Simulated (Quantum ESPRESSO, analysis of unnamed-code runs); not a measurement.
# BN (F-43m):V_B-H1 (0), one setting at a time (Quantum ESPRESSO)

How far must the settings be pushed before the highest mode of the displaced atoms of V_B-H1 (0) in BN (F-43m) settles, and what does each step cost?

Plane-wave DFT in Quantum ESPRESSO 7.5 at the zone centre of each supercell, on GBRV ultrasoft potentials unless a row says otherwise, each set-up with its own host cell. After a relaxation a few atoms at the defect (those nearest to its light atom or its centre) are displaced by ±0.015 Å, the others held, and the harmonic modes are solved from the forces. Times come from shared hosts of several kinds and count the displaced-atom runs alone. These are calculated values, not measurements.

In the base set-up the atom that carries the highest mode (H) ends with N at 1.04, N at 2.02, N at 2.02, N at 2.02, B at 2.10, B at 2.10 and B at 2.10 Å as nearest neighbours. The structures are local minima reached from one kind of start; other sites or distortions can lie lower, and none is compared here.

### Step 1. Plane-wave cutoff

Host cell and all else are run anew at each cutoff; differences of energies settle sooner than total energies. 64 host atoms, PBE.

```
cutoff (Ry), host volume an atom (Å³)  highest modes (cm⁻¹)  highest lies on  atoms displaced  wall time × threads  note
                            25 (5.55)      3168, 1196, 1193  H64, share 0.94                5          3.1 min × 4      
                            31 (5.83)      3216, 1193, 1190  H64, share 0.94                5          3.6 min × 4      
                            38 (5.94)      3230, 1192, 1190  H64, share 0.94                5          5.8 min × 4      
                            45 (5.95)      3232, 1226, 1224  H64, share 0.94                8          9.4 min × 4      
                            58 (5.95)      3231, 1193, 1190  H64, share 0.94                5          4.8 min × 4
```

Against the cutoff it is within about 10 cm⁻¹ of the last value from 38 Ry on. The lowest cutoff compared, 25 Ry, is off by 63 cm⁻¹. Its host cell is 7 % smaller than at the highest, so the spread mixes the basis error with a changed crystal.

### Step 2. Functional

Each functional has its own host cell and relaxed structures. 64 host atoms.

```csv
functional,highest modes (cm⁻¹),highest lies on,atoms displaced,wall time × threads,note
LDA,"3086, 1167, 1164","H64, share 0.94",5,5.5 min × 4,
PBE,"3232, 1226, 1224","H64, share 0.94",8,9.4 min × 4,
```

The functionals span 145 cm⁻¹, from LDA (3086) to PBE (3232).

### Step 3. Potentials

Other sets of potentials, each at the cutoff given and in its own relaxed host cell, with the same functional and 64 host atoms.

| potentials (cutoff in Ry; host volume an atom, Å³) | highest modes (cm⁻¹) | highest lies on | atoms displaced | wall time × threads | note |
| --- | --- | --- | --- | --- | --- |
| PseudoDojo 0.4.1 SR PBE standard (84; 5.95) | 3198, 1242, 1240 | H64, share 0.94 | 8 | 13 min × 4 |  |
| JTH 2.0 PBE (40; 5.84) | 3202, 1205, 1203 | H64, share 0.94 | 5 | 7.1 min × 4 |  |
| GBRV 1.5 (45; 5.95) | 3232, 1226, 1224 | H64, share 0.94 | 8 | 9.4 min × 4 |  |

In the highest mode of the displaced atoms the rows differ by up to 33 cm⁻¹. The cutoffs of the other sets were not varied, so one may be too low; that error, in the host cell too, is part of the difference.

### Step 4. Outcome

```json
{
 "spread over the cutoffs": "63 cm⁻¹",
 "spread over these functionals": "145 cm⁻¹",
 "spread over the potentials at these cutoffs": "33 cm⁻¹"
}
```

In words: Among the rows shown, the highest mode of the displaced atoms spans, largest first: the local or semilocal functional (145 cm⁻¹), the cutoff (63 cm⁻¹) and the potentials with their cutoffs (33 cm⁻¹). Each range rests on a few rows, one of which can set it, so near ranges are not ranked by this. Harmonic modes with the far atoms held. The modes aren't set against the host's spectrum here; a mode inside it is discrete only because the far atoms are held. Levels at the Fermi energy are partly filled, so the spin or charge state may not be the lowest. The number of displaced atoms differs between some rows, which moves the lower modes more than the highest.

Wall times in the study that this comes from, which may hold more runs than are used here (Quantum ESPRESSO's pw.x), on shared hosts:

| run | level | formula | atoms | k-mesh | cutoff | hardware | runs | wall time |
| --- | --- | --- | --- | --- | --- | --- | --- | --- |
| cell relaxation | PBE | BN | 2 | 10×10×10 | 340.1 eV to 612.3 eV | 4 MPI ranks of Arm Neoverse V1 | 3 | 2.3 to 4.7 s each |
| relaxation of atoms | PBE | B31HN32 | 64 | – | 340.1 eV to 612.3 eV | 4 MPI ranks of Arm Neoverse V1 | 3 | 45 to 97 s each |
| SCF | PBE | B31HN32 | 64 | – | 340.1 eV to 612.3 eV | 4 MPI ranks of Arm Neoverse V1 | 108 | 5.7 to 13 s each |
| cell relaxation | PBE | BN | 2 | 10×10×10 | 789.1 eV | 4 MPI ranks of AMD EPYC 9B45 (Zen 5) | 1 | 3.4 s |
| relaxation of atoms | PBE | B31HN32 | 64 | – | 789.1 eV | 4 MPI ranks of AMD EPYC 9B45 (Zen 5) | 1 | 65 s |
| SCF | PBE | B31HN32 | 64 | – | 789.1 eV | 4 MPI ranks of AMD EPYC 9B45 (Zen 5) | 30 | 8.4 to 10 s each |
| cell relaxation | PBE | BN | 2 | 10×10×10 | 421.8 eV to 1142.9 eV | 4 MPI ranks of Arm Neoverse V2 | 3 | 2.4 to 5.9 s each |
| relaxation of atoms | PBE | B31HN32 | 64 | – | 421.8 eV to 1142.9 eV | 4 MPI ranks of Arm Neoverse V2 | 3 | 53 s to 2.3 min each |
| SCF | PBE | B31HN32 | 64 | – | 421.8 eV to 1142.9 eV | 4 MPI ranks of Arm Neoverse V2 | 108 | 6.2 to 19 s each |
| cell relaxation | LDA | BN | 2 | 10×10×10 | 612.3 eV | 4 MPI ranks of Arm Neoverse V1 | 1 | 4.2 s |
| relaxation of atoms | LDA | B31HN32 | 64 | – | 612.3 eV | 4 MPI ranks of Arm Neoverse V1 | 1 | 86 s |
| SCF | LDA | B31HN32 | 64 | – | 612.3 eV | 4 MPI ranks of Arm Neoverse V1 | 30 | 9.9 to 12 s each |

[Logs are printed without paths, hosts, clocks, repeated set-up lines and the standing remarks that a program may print on its own settings, such as how far it seeks lower states.]

[Hosts, paths, dates, database ids (printed as entryN), source tags and the programs' standing remarks are cut or masked in the printed files.]
